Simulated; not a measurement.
# Phonons of HfZnSn in the AlB2 type

The plan: relax HfZnSn in the AlB2 type, check its phonons, and, if the lattice is stable, compute its Eliashberg function and ρ(T).

Method: DFT PBEsol, scalar-relativistic, plane waves, PAW; PAW set soft_1.

The structure was built from a prototype and need not be the compound's stable phase.

### Step 1. The structure

The structure is hexagonal, space group P-6m2 (No. 187). The conventional cell has a = 4.141 Å, b = 4.141 Å, c = 4.348 Å, α = 90.00°, β = 90.00°, γ = 120.00°. Nearest to Hf lie 6 Sn at 3.23 Å and 6 Zn at 3.23 Å. Nearest to Sn lie 3 Zn at 2.39 Å and 6 Hf at 3.23 Å. Zn has 3 Sn at 2.39 Å and 6 Hf at 3.23 Å nearest. Farther neighbours are not listed.

### Step 2. Relaxing cell and atoms

Lattice constant and positions set the bands and the force constants, so the cell is relaxed first.

The input, input.yaml:

```yaml
crystal:
  lattice:
    - [4.14105, 0.0, 0.0]
    - [-2.07052, 3.58625, 0.0]
    - [0.0, 0.0, 4.3481]
  atoms:
    - { symbol: Hf, position: [0.0, 0.0, 0.0] }
    - { symbol: Sn, position: [0.33333333, 0.66666667, 0.5] }
    - { symbol: Zn, position: [0.66666667, 0.33333333, 0.5] }
kpoints:
  mp_grid: { grid: [9, 9, 8] }
hamiltonian:
  xc: pbesol
  pseudopotentials: { kind: paw, paw: { folder: soft_1 }, xc_functional: pbe }
scf:
  occupations: { method: gaussian, width: 0.1 }
output:
  forces: true
  stress: true
  eigenvalues: true
relax:
  adjacent_minimum: "off"
  f_tol: 0.005
  max_steps: 80
  cell: { stress_tol: 0.05 }
```

Run with:

```sh
$ dft run input.yaml --threads 4 --pin off --max-ram 12288MiB --backend cpu --events-out ev --progress --plain --runs-dir out
```

Numbers of over 12 decimals in the logs are rounded to 6 here.

Log:

```text
Engine: dft, aarch64-unknown-linux-gnu
Pseudopotentials: kind: paw
Pseudopotential: Hf, paw, valence charge 26, recommended cutoff 420 eV (normal), soft_1/Hf.paw
Pseudopotential: Sn, paw, valence charge 14, recommended cutoff 420 eV (normal), soft_1/Sn.paw
Pseudopotential: Zn, paw, valence charge 12, recommended cutoff 420 eV (normal), soft_1/Zn.paw
Functional definition: PBEsol
  exchange = pbesol_x
  correlation = pbesol_c
Crystal: 3 atoms, lattice volume = 64.573 Å³
Basis set: ecut = 420 eV, 1215 PW (Γ), exchange–correlation on 60×60×60 points (8 copies of the dense FFT grid, shifted against one another)
Bands: 32, of which v1, the nominal top of the filled ones, is band 26 counted from 1 (25 counted from 0)
Symmetry: 12 space group operations
Space group: P-6m2 (ITA 187), of the structure as read, at distance tolerance 4.0e-5 Å
k-points: 60 of 648 (time reversal used)
Non-local potential: Hf, projectors of the file, l = 0: 3, l = 1: 2, l = 2: 2, l = 3: 3
Non-local potential: Sn, projectors of the file, l = 0: 2, l = 1: 2, l = 2: 2, l = 3: 1
Non-local potential: Zn, projectors of the file, l = 0: 2, l = 1: 2, l = 2: 3, l = 3: 1
PAW form: soft (Blöchl's): semilocal exchange-correlation on the pseudo side does not see the compensation charge
PAW frozen core: Hf, regenerated for the run's functional, and the local potential with it (the file was generated under x = pbe(κ = 0.804, μ = 0.219515), c = pbe(β = 0.066725))
PAW frozen core: Sn, regenerated for the run's functional, and the local potential with it (the file was generated under x = pbe(κ = 0.804, μ = 0.219515), c = pbe(β = 0.066725))
PAW frozen core: Zn, regenerated for the run's functional, and the local potential with it (the file was generated under x = pbe(κ = 0.804, μ = 0.219515), c = pbe(β = 0.066725))
PAW one-centre angular grid: Hf, 590 points (default); XC on 64 Gauss nodes
PAW one-centre angular grid: Sn, 590 points (default); XC on 64 Gauss nodes
PAW one-centre angular grid: Zn, 590 points (default); XC on 64 Gauss nodes
Initial density: superposition of atomic densities (chi_scale 0.1, normalization cell, long waves kept (reshape's long-wave potential 0.00 eV rms))
Initial wavefunctions: pseudopotential atomic-orbital guess
Functional: x = pbesol(κ = 0.804, μ = 0.123457), c = pbesol(β = 0.046)
SCF iter   1: F=—  HF=-24830.077726 eV  |F-HF|=—  |Δ(HF+E_count)|=         —  Δρ=7.50e-2  dr2=4.18e0  ethr=3.10e-3  ⟨swp⟩=5.6  Hψ=7732  notcnv=0
preconditioner: auto → Kerker (q_TF=auto, 2.632 Å⁻¹)  [metal: Δε(μ)=0.031 eV  Ē_g=13.652 eV  σ=0.100 eV  W_gap=0.17  n_scr=20 (ndim 8)  ℏωp=30.7 eV  f_vac=0.000  D(μ)=0.67/eV (n_scr^D=0)]
SCF iter   2: F=—  HF=-24829.240051 eV  |F-HF|=—  |Δ(HF+E_count)|=   8.38e-1  Δρ=3.05e-2  dr2=5.05e-1  ethr=3.10e-3  ⟨swp⟩=3.9  Hψ=4160  notcnv=0  defer=78
preconditioner: auto → Resta (q_TF=auto, 2.632 Å⁻¹)  ε∞=4.9  [insulator: Δε(μ)=0.156 eV  Ē_g=16.600 eV  σ=0.100 eV  W_gap=0.69  n_scr=20 (ndim 8)  ℏωp=32.7 eV  f_vac=0.000  D(μ)=0.48/eV (n_scr^D=0)  ε∞_Penn≈4.9]
SCF iter   3: F=—  HF=-24829.032801 eV  |F-HF|=—  |Δ(HF+E_count)|=   2.07e-1  Δρ=1.50e-2  dr2=1.75e-1  ethr=9.71e-4  ⟨swp⟩=2.2  Hψ=3270  notcnv=0  defer=78
SCF iter   4: F=—  HF=-24829.000994 eV  |F-HF|=—  |Δ(HF+E_count)|=   3.18e-2  Δρ=7.27e-3  dr2=2.08e-2  ethr=3.37e-4  ⟨swp⟩=2.0  Hψ=2707  notcnv=0  defer=78
SCF iter   5: F=—  HF=-24829.007232 eV  |F-HF|=—  |Δ(HF+E_count)|=   6.24e-3  Δρ=2.96e-3  dr2=5.33e-3  ethr=4.00e-5  ⟨swp⟩=2.0  Hψ=3996  notcnv=0  defer=78
SCF iter   6: F=—  HF=-24829.003791 eV  |F-HF|=—  |Δ(HF+E_count)|=   3.44e-3  Δρ=1.50e-3  dr2=8.99e-4  ethr=1.02e-5  ⟨swp⟩=2.0  Hψ=3404  notcnv=0  defer=78
SCF iter   7: F=—  HF=-24829.003496 eV  |F-HF|=—  |Δ(HF+E_count)|=   2.96e-4  Δρ=2.32e-4  dr2=2.07e-5  ethr=1.73e-6  ⟨swp⟩=2.1  Hψ=2772  notcnv=0  defer=78
SCF iter   8: F=—  HF=-24829.003515 eV  |F-HF|=—  |Δ(HF+E_count)|=   1.92e-5  Δρ=1.00e-4  dr2=3.81e-6  ethr=3.97e-8  ⟨swp⟩=2.0  Hψ=3397  notcnv=0  defer=78
SCF iter   9: F=-24829.003515 eV  HF=-24829.003515 eV  |F-HF|=1.86e-10  |Δ(HF+E_count)|=   4.00e-7  Δρ=1.01e-5  dr2=6.40e-8  ethr=1.92e-10  ⟨swp⟩=10.0  Hψ=10427  notcnv=0
SCF 1 converged in 9 iterations: F = -24829.003515 eV  dr2 = 6.40e-8
  greatest PAW one-centre occupation: 0.998 electrons in one spin orbital (limit 2), on the Hf atom at site 0 (counted from 0), in its partial waves of l = 3
relax step   1: F+E_penalty+E_count = -24829.00351532 eV  Δ(F+E_penalty+E_count) = +0.000e0 eV  max|allowed force component| = 2.190e-16 eV/Å  Δτ_max = 0.0000 Å  P = -4.108 GPa  Ω = 64.573 Å³  (9 SCF iters, dr2 threshold 1.00e-7 eV, accepted)
Crystal: 3 atoms, lattice volume = 62.312 Å³
Basis set: ecut = 420 eV, 1183 PW (Γ), exchange–correlation on 60×60×60 points (8 copies of the dense FFT grid, shifted against one another)
Initial density: handed on by an earlier stage of this run
Initial wavefunctions: those handed on with the density
iter 1 solved again at ethr=5.75e-5 eV; its pass at ethr=3.10e-3 eV (dr2=2.99e-2 eV) is discarded
SCF iter   1: F=—  HF=-24829.362967 eV  |F-HF|=—  |Δ(HF+E_count)|=         —  Δρ=4.86e-3  dr2=3.10e-2  ethr=5.75e-5  ⟨swp⟩=2.0  Hψ=11704  notcnv=0
preconditioner: auto → Kerker (q_TF=auto, 2.647 Å⁻¹)  [metal: Δε(μ)=0.070 eV  Ē_g=16.836 eV  σ=0.100 eV  W_gap=0.37  n_scr=20 (ndim 8)  ℏωp=33.3 eV  f_vac=0.000  D(μ)=0.55/eV (n_scr^D=0)]
SCF iter   2: F=—  HF=-24829.356833 eV  |F-HF|=—  |Δ(HF+E_count)|=   6.13e-3  Δρ=2.62e-3  dr2=9.50e-3  ethr=5.75e-5  ⟨swp⟩=2.2  Hψ=2290  notcnv=0
SCF iter   3: F=—  HF=-24829.354636 eV  |F-HF|=—  |Δ(HF+E_count)|=   2.20e-3  Δρ=1.55e-3  dr2=1.57e-3  ethr=1.83e-5  ⟨swp⟩=2.0  Hψ=2943  notcnv=0
SCF iter   4: F=—  HF=-24829.353952 eV  |F-HF|=—  |Δ(HF+E_count)|=   6.84e-4  Δρ=7.01e-4  dr2=2.45e-4  ethr=3.02e-6  ⟨swp⟩=2.0  Hψ=2996  notcnv=0
SCF iter   5: F=—  HF=-24829.353928 eV  |F-HF|=—  |Δ(HF+E_count)|=   2.36e-5  Δρ=2.72e-4  dr2=4.02e-5  ethr=4.72e-7  ⟨swp⟩=2.0  Hψ=3505  notcnv=0
SCF iter   6: F=—  HF=-24829.353910 eV  |F-HF|=—  |Δ(HF+E_count)|=   1.80e-5  Δρ=9.12e-5  dr2=9.69e-6  ethr=7.72e-8  ⟨swp⟩=2.6  Hψ=3772  notcnv=0
SCF iter   7: F=—  HF=-24829.353906 eV  |F-HF|=—  |Δ(HF+E_count)|=   4.16e-6  Δρ=5.25e-5  dr2=2.42e-6  ethr=1.86e-8  ⟨swp⟩=2.3  Hψ=3557  notcnv=0
SCF iter   8: F=—  HF=-24829.353906 eV  |F-HF|=—  |Δ(HF+E_count)|=   2.33e-7  Δρ=3.05e-5  dr2=6.60e-7  ethr=4.65e-9  ⟨swp⟩=2.0  Hψ=3384  notcnv=0
SCF iter   9: F=-24829.353905 eV  HF=-24829.353905 eV  |F-HF|=2.19e-8  |Δ(HF+E_count)|=   2.93e-7  Δρ=6.08e-6  dr2=4.32e-8  ethr=5.77e-10  ⟨swp⟩=8.2  Hψ=11361  notcnv=0
[...]
[... from here on, the SCF cycles and remarks between the steps are left out ...]
relax step   4: F+E_penalty+E_count = -24829.79572065 eV  Δ(F+E_penalty+E_count) = -1.706e-1 eV  max|allowed force component| = 5.243e-17 eV/Å  Δτ_max = 0.0000 Å  P = -0.971 GPa  Ω = 58.581 Å³  energy of the carried Pulay correction = +1.384e-3 eV  (9 SCF iters, dr2 threshold 3.00e-7 eV, accepted)
relax step   5: F+E_penalty+E_count = -24829.83972516 eV  Δ(F+E_penalty+E_count) = -4.400e-2 eV  max|allowed force component| = 9.098e-17 eV/Å  Δτ_max = 0.0000 Å  P = +1.001 GPa  Ω = 56.986 Å³  energy of the carried Pulay correction = +1.775e-3 eV  (9 SCF iters, dr2 threshold 3.00e-7 eV, accepted)
relax step   6: F+E_penalty+E_count = -24829.84814575 eV  Δ(F+E_penalty+E_count) = -8.421e-3 eV  max|allowed force component| = 1.037e-16 eV/Å  Δτ_max = 0.0000 Å  P = -0.088 GPa  Ω = 57.362 Å³  energy of the carried Pulay correction = +1.685e-3 eV  (7 SCF iters, dr2 threshold 3.00e-7 eV, accepted)
relax step   7: F+E_penalty+E_count = -24829.86381137 eV  Δ(F+E_penalty+E_count) = -1.567e-2 eV  max|allowed force component| = 8.943e-17 eV/Å  Δτ_max = 0.0000 Å  P = -0.013 GPa  Ω = 57.076 Å³  energy of the carried Pulay correction = +1.758e-3 eV  (8 SCF iters, dr2 threshold 3.00e-7 eV, accepted)
relax step   8: F+E_penalty+E_count = -24829.89728581 eV  Δ(F+E_penalty+E_count) = -3.347e-2 eV  max|allowed force component| = 8.327e-17 eV/Å  Δτ_max = 0.0000 Å  P = +1.250 GPa  Ω = 56.186 Å³  energy of the carried Pulay correction = +1.984e-3 eV  (9 SCF iters, dr2 threshold 3.00e-7 eV, accepted)
relax step   9: F+E_penalty+E_count = -24829.89191616 eV  Δ(F+E_penalty+E_count) = +5.370e-3 eV  max|allowed force component| = 2.776e-17 eV/Å  Δτ_max = 0.0000 Å  P = +2.168 GPa  Ω = 55.904 Å³  energy of the carried Pulay correction = +2.061e-3 eV  (9 SCF iters, dr2 threshold 3.00e-7 eV, rejected (line search))
relax step  10: F+E_penalty+E_count = -24829.92198185 eV  Δ(F+E_penalty+E_count) = -2.470e-2 eV  max|allowed force component| = 2.082e-17 eV/Å  Δτ_max = 0.0000 Å  P = -0.496 GPa  Ω = 57.020 Å³  energy of the carried Pulay correction = +1.781e-3 eV  (12 SCF iters, accepted)
relax step  11: F+E_penalty+E_count = -24829.92286221 eV  Δ(F+E_penalty+E_count) = -8.804e-4 eV  max|allowed force component| = 2.159e-17 eV/Å  Δτ_max = 0.0000 Å  P = -0.014 GPa  Ω = 56.781 Å³  energy of the carried Pulay correction = +1.841e-3 eV  (7 SCF iters, dr2 threshold 3.00e-7 eV, accepted)
relax step  12: F+E_penalty+E_count = -24829.92540652 eV  Δ(F+E_penalty+E_count) = -2.544e-3 eV  max|allowed force component| = 2.197e-17 eV/Å  Δτ_max = 0.0000 Å  P = +0.097 GPa  Ω = 56.781 Å³  stress off target by 1.35e-1 GPa  SCF on the basis re-selected at this cell (its energy is not comparable with the rows above)  (8 SCF iters)
relax step  13: F+E_penalty+E_count = -24829.92542473 eV  Δ(F+E_penalty+E_count) = -1.821e-5 eV  max|allowed force component| = 2.776e-17 eV/Å  Δτ_max = 0.0000 Å  P = -0.005 GPa  Ω = 56.839 Å³  energy of the carried Pulay correction = -1.699e-5 eV  (6 SCF iters, dr2 threshold 4.56e-8 eV, accepted)
iter 1 solved again at ethr=1.23e-7 eV; its pass at ethr=3.10e-3 eV (dr2=6.42e-5 eV) is discarded
SCF iter   1: F=—  HF=-24829.925433 eV  |F-HF|=—  |Δ(HF+E_count)|=         —  Δρ=4.22e-6  dr2=6.06e-9  ethr=1.23e-7  ⟨swp⟩=3.7  Hψ=13243  notcnv=0
eigensolver tolerance schedule: the retry pair's looser diagonalisation over-reported the residual by 10592.05 of it (diagonalisation noise at 0.73 of the residual, at the tolerance the schedule requests for it); recorded, not acted on — ethr = c·dr2/N_el stays at c = 1.0e-1
preconditioner: auto → Kerker (q_TF=auto, 2.688 Å⁻¹)  [metal: Δε(μ)=0.025 eV  Ē_g=16.922 eV  σ=0.100 eV  W_gap=0.14  n_scr=20 (ndim 8)  ℏωp=34.8 eV  f_vac=0.000  D(μ)=2.05/eV (n_scr^D=8)]
SCF iter   2: F=—  HF=-24829.925436 eV  |F-HF|=—  |Δ(HF+E_count)|=   2.83e-6  Δρ=3.37e-6  dr2=2.36e-9  ethr=1.17e-11  ⟨swp⟩=3.3  Hψ=4560  notcnv=0
SCF iter   3: F=—  HF=-24829.925436 eV  |F-HF|=—  |Δ(HF+E_count)|=   1.65e-9  Δρ=6.08e-7  dr2=2.31e-10  ethr=4.54e-12  ⟨swp⟩=2.0  Hψ=3377  notcnv=0
SCF iter   4: F=—  HF=-24829.925436 eV  |F-HF|=—  |Δ(HF+E_count)|=  1.31e-10  Δρ=9.24e-7  dr2=3.18e-10  ethr=1.00e-12  ⟨swp⟩=2.0  Hψ=2510  notcnv=0
SCF iter   5: F=-24829.925436 eV  HF=-24829.925436 eV  |F-HF|=7.28e-12  |Δ(HF+E_count)|=  1.31e-10  Δρ=2.26e-7  dr2=2.02e-11  ethr=1.00e-12  ⟨swp⟩=5.7  Hψ=10284  notcnv=0
SCF 14 converged in 5 iterations: F = -24829.925436 eV  dr2 = 2.02e-11
relax step  14: F+E_penalty+E_count = -24829.92543567 eV  Δ(F+E_penalty+E_count) = -1.094e-5 eV  max|allowed force component| = 2.930e-17 eV/Å  Δτ_max = 0.0000 Å  P = -0.005 GPa  Ω = 56.839 Å³  stress off target by 7.51e-3 GPa  SCF on the basis re-selected at this cell (its energy is not comparable with the rows above)  (5 SCF iters)
basis re-selected at this cell: Δ(F+E_penalty+E_count) = -1.094e-5 eV, ΔP = +0.000 GPa vs the last step (what re-selecting the basis moved, of the pressure what is left beyond the Pulay correction that the steps carried, after the strain that the cell walked since its last selection, with what the two solves' SCF thresholds leave and, on support functions, any second-order correction that the steps lacked; it is no m [...]
SCF converged after 5 iterations
Free energy (F): -24829.925436 eV
Harris-Foulkes:  -24829.925436 eV  (|F-HF|=7.28e-12)
Internal energy: -24829.915176 eV  (E = F + TS)
E sigma→0 (E₀):  -24829.920306 eV
Entropy (-TS):   -0.010260 eV (-3.420 meV/atom)
Fermi energy:    15.933862 eV
--- Per-component energies (eV) ---
  E_band       = 3.740571
  E_kinetic    = 728.469333
  E_local      = -9265.605095  (includes V_loc(G=0)·N_el)
  E_nonlocal   = 1029.072384
  E_hartree    = 4349.974665
  E_xc         = -468.722803
  E_vxc        = -388.821521  (∫ρ·V_xc dr)
  E_paw        = -13729.234987  (= ΣΔE_a)
  E_vpaw       = -799.324043  (= ΣTr[D̂ρ^β])
  E_aug_tail   = 0.000169  (compensation charges beyond the density's cutoff)
  E_ewald      = -7476.202094
  E_core_change = 2.333252  (= ΣΔE_core)
  E_smearing   = -0.010260  (= −TS)
  E_closure    = -0.000000  (closes the sum)
  Σ components = -24829.925436   (vs F -24829.925436, Δ=0.00e0)
--- Forces (eV/Å), atoms counted from 1 ---
  atom   1  Hf     0.00000000    -0.00000000     0.00000000
  atom   2  Sn    -0.00000000    -0.00000000     0.00000000
  atom   3  Zn    -0.00000000    -0.00000000     0.00000000
  max |Σ_I F_I| component: 5.90e-17 eV/Å
--- Stress (GPa, compression-positive) ---
       -0.007507      -0.000000       0.000000
       -0.000000      -0.007507       0.000000
        0.000000       0.000000      -0.000482
  P = ⅓ Tr σ = -0.0052 GPa (-0.052 kbar)
--- Band table (eV; the first three rows and the last of 60) ---
  k-point 0: bands = [... 22 lower, 12.4090, 12.4090, 13.7649, 14.6018, 17.3234, 17.3234, 19.0590, 19.0590, ... 2 higher]
  k-point 1: bands = [... 22 lower, 12.6879, 12.6879, 14.1215, 14.8299, 16.5677, 16.5677, 18.2704, 19.8513, ... 2 higher]
  k-point 2: bands = [... 22 lower, 13.4807, 13.4807, 13.9573, 15.0858, 15.5184, 15.5184, 17.4972, 20.0809, ... 2 higher]
  k-point 59: bands = [... 22 lower, 10.8462, 11.8559, 13.4634, 13.9167, 15.9208, 17.6240, 18.3032, 18.5052, ... 2 higher]
--- Relaxed structure (12 steps of the walk, 11 accepted, 2 SCFs on fresh bases) ---
  F+E_penalty+E_count = -24829.92543567 eV   max|allowed force component| = 2.930e-17 eV/Å   (the final SCF, on the basis selected at the relaxed cell)
  cell:  # Å, volume = 56.8387 Å³
    - [4.618307, -3.219452302538993e-6, 0.0]
    - [-2.309151, 3.999573, 0.0]
    - [0.0, 0.0, 3.077147]
  atoms:
    - { symbol: Hf, position: [0, 0, 0.0] }
    - { symbol: Sn, position: [0.333333, 0.666667, 0.5] }
    - { symbol: Zn, position: [0.666667, 0.333333, 0.5] }
```

Run time: 55 s. Hardware: 4 threads of Arm Neoverse V2, shared host; peak memory 0.52 GiB; 3.5 min of CPU time.

Step by step:

```tsv
step	energy less that of the first step (eV)	largest force component (eV/Å)	pressure (GPa)	volume (Å³)
1	0.0000	0.0000	-4.11	64.57
2	-0.3504	0.0000	-3.25	62.31
3	-0.6216	0.0000	-1.58	60.00
4	-0.7922	0.0000	-0.97	58.58
5	-0.8362	0.0000	1.00	56.99
6	-0.8446	0.0000	-0.09	57.36
7	-0.8603	0.0000	-0.01	57.08
8	-0.8938	0.0000	1.25	56.19
9	-0.8884	0.0000	2.17	55.90
10	-0.9185	0.0000	-0.50	57.02
11	-0.9193	0.0000	-0.01	56.78
12*	-0.9219	0.0000	0.10	56.78
13	-0.9219	0.0000	-0.01	56.84
14*	-0.9219	0.0000	-0.01	56.84
```

Relaxation steps marked * repeat the geometry before them on a plane-wave basis chosen anew for their cell, so energy and pressure can jump there. Relaxation step 9 was tried and not accepted.

The run keeps the 12 symmetry operations that it works with, so distortions that break them were not tested.

```tsv
cell as run	before	after	change
a (Å)	4.141	4.618	+11.5 %
b (Å)	4.141	4.618	+11.5 %
c (Å)	4.348	3.077	-29.2 %
volume (Å³/atom)	21.52	18.95	-12.0 %
```

Final coordinates:

```cif
data_structure
_symmetry_space_group_name_H-M 'P 1'
_symmetry_Int_Tables_number 1
_cell_length_a 4.6183
_cell_length_b 4.6183
_cell_length_c 3.0771
_cell_angle_alpha 90.000
_cell_angle_beta 90.000
_cell_angle_gamma 120.000
_cell_volume 56.84
loop_
_atom_site_label
_atom_site_type_symbol
_atom_site_fract_x
_atom_site_fract_y
_atom_site_fract_z
_atom_site_occupancy
Hf1 Hf 0.00000 0.00000 0.00000 1
Sn2 Sn 0.33333 0.66667 0.50000 1
Zn3 Zn 0.66667 0.33333 0.50000 1
```

Numbers from this step:

```yaml
pressure: -0.005165 GPa
volume_per_atom: 18.95 Å³/atom
metallic_on_mesh: yes
gap_on_the_k_mesh: 0 eV
```

The largest force is now zero by symmetry and the largest stress component 0.0075 GPa.

### Step 3. Relaxing cell and atoms

The cell moved far, so the relaxation is started again from the new cell to confirm it.

input.yaml, the sections that differ from step 2:

```yaml
crystal:
  lattice:
    - [4.6183072244, -3.2195e-06, 0.0]
    - [-2.3091508241, 3.9995729885, 0.0]
    - [0.0, 0.0, 3.0771467512]
  atoms:
    - { symbol: Hf, position: [0.0, 0.0, 0.0] }
    - { symbol: Sn, position: [0.3333333333, 0.6666666667, 0.5] }
    - { symbol: Zn, position: [0.6666666667, 0.3333333333, 0.5] }
kpoints:
  mp_grid: { grid: [9, 9, 10] }
# hamiltonian, scf, output, relax: as in step 2
```

Log:

```text
[the first part of the log is left out]
  E_paw        = -13729.185466  (= ΣΔE_a)
  E_vpaw       = -799.219000  (= ΣTr[D̂ρ^β])
  E_aug_tail   = 0.000170  (compensation charges beyond the density's cutoff)
  E_ewald      = -7477.679388
  E_core_change = 2.333252  (= ΣΔE_core)
  E_smearing   = -0.012126  (= −TS)
  E_closure    = 0.000000  (closes the sum)
  Σ components = -24829.920745   (vs F -24829.920745, Δ=0.00e0)
[...]
--- Stress (GPa, compression-positive) ---
        0.005708       0.000000       0.000000
        0.000000       0.005708       0.000000
        0.000000       0.000000      -0.000675
  P = ⅓ Tr σ = 0.0036 GPa (0.036 kbar)
--- Band table (eV; the first three rows and the last of 72) ---
[...]
--- Relaxed structure (4 steps of the walk, 4 accepted, 1 SCFs on fresh bases) ---
[...]
cell:  # Å, volume = 56.8364 Å³
    - [4.601361, -3.207646885896687e-6, 3.1348016187953114e-19]
    - [-2.300678, 3.984897, -1.567398916875586e-19]
    - [2.0886970373132754e-19, 0, 3.099726]
  atoms:
    - { symbol: Hf, position: [0, 0, 0] }
    - { symbol: Sn, position: [0.333333, 0.666667, 0.500000] }
    - { symbol: Zn, position: [0.666667, 0.333333, 0.500000] }
```

Run time: 19 s. Hardware: 4 threads; peak memory 0.51 GiB; 73 s of CPU time.

Step by step:

```tsv
step	energy less that of the first step (eV)	largest force component (eV/Å)	pressure (GPa)	volume (Å³)
1	0.0000	0.0000	0.05	56.84
2	-0.0008	0.0000	-0.50	57.10
3	-0.0013	0.0000	0.20	56.73
4	-0.0013	0.0000	0.00	56.84
5	-0.0013	0.0000	0.00	56.84
```

The log counts 1 steps on a newly chosen plane-wave basis, not all of them marked here; energy and pressure can jump at such steps.

```tsv
conventional cell, symmetrised	before	after	change
a (Å)	4.618	4.601	-0.4 %
b (Å)	4.618	4.601	-0.4 %
c (Å)	3.077	3.100	+0.7 %
volume (Å³/atom)	18.95	18.95	-0.0 %
```

Final coordinates:

```xyz
3
Lattice="4.6014 0.0000 0.0000 -2.3007 3.9849 0.0000 0.0000 0.0000 3.0997" Properties=species:S:1:pos:R:3 pbc="T T T"
Hf    0.0000    0.0000    0.0000
Sn    0.0000    2.6566    1.5499
Zn    2.3007    1.3283    1.5499
```

This step gave:

```yaml
pressure: 0.003580 GPa
```

The largest force is now zero by symmetry and the largest stress component 0.0057 GPa.

[end of part 1 of 3]

[Logs are printed without paths, hosts, clocks, repeated set-up lines and the standing remarks that a program may print on its own settings, such as how far it seeks lower states.]

[Hosts, paths, dates, database ids (printed as entryN), source tags and the programs' standing remarks are cut or masked in the printed files.]
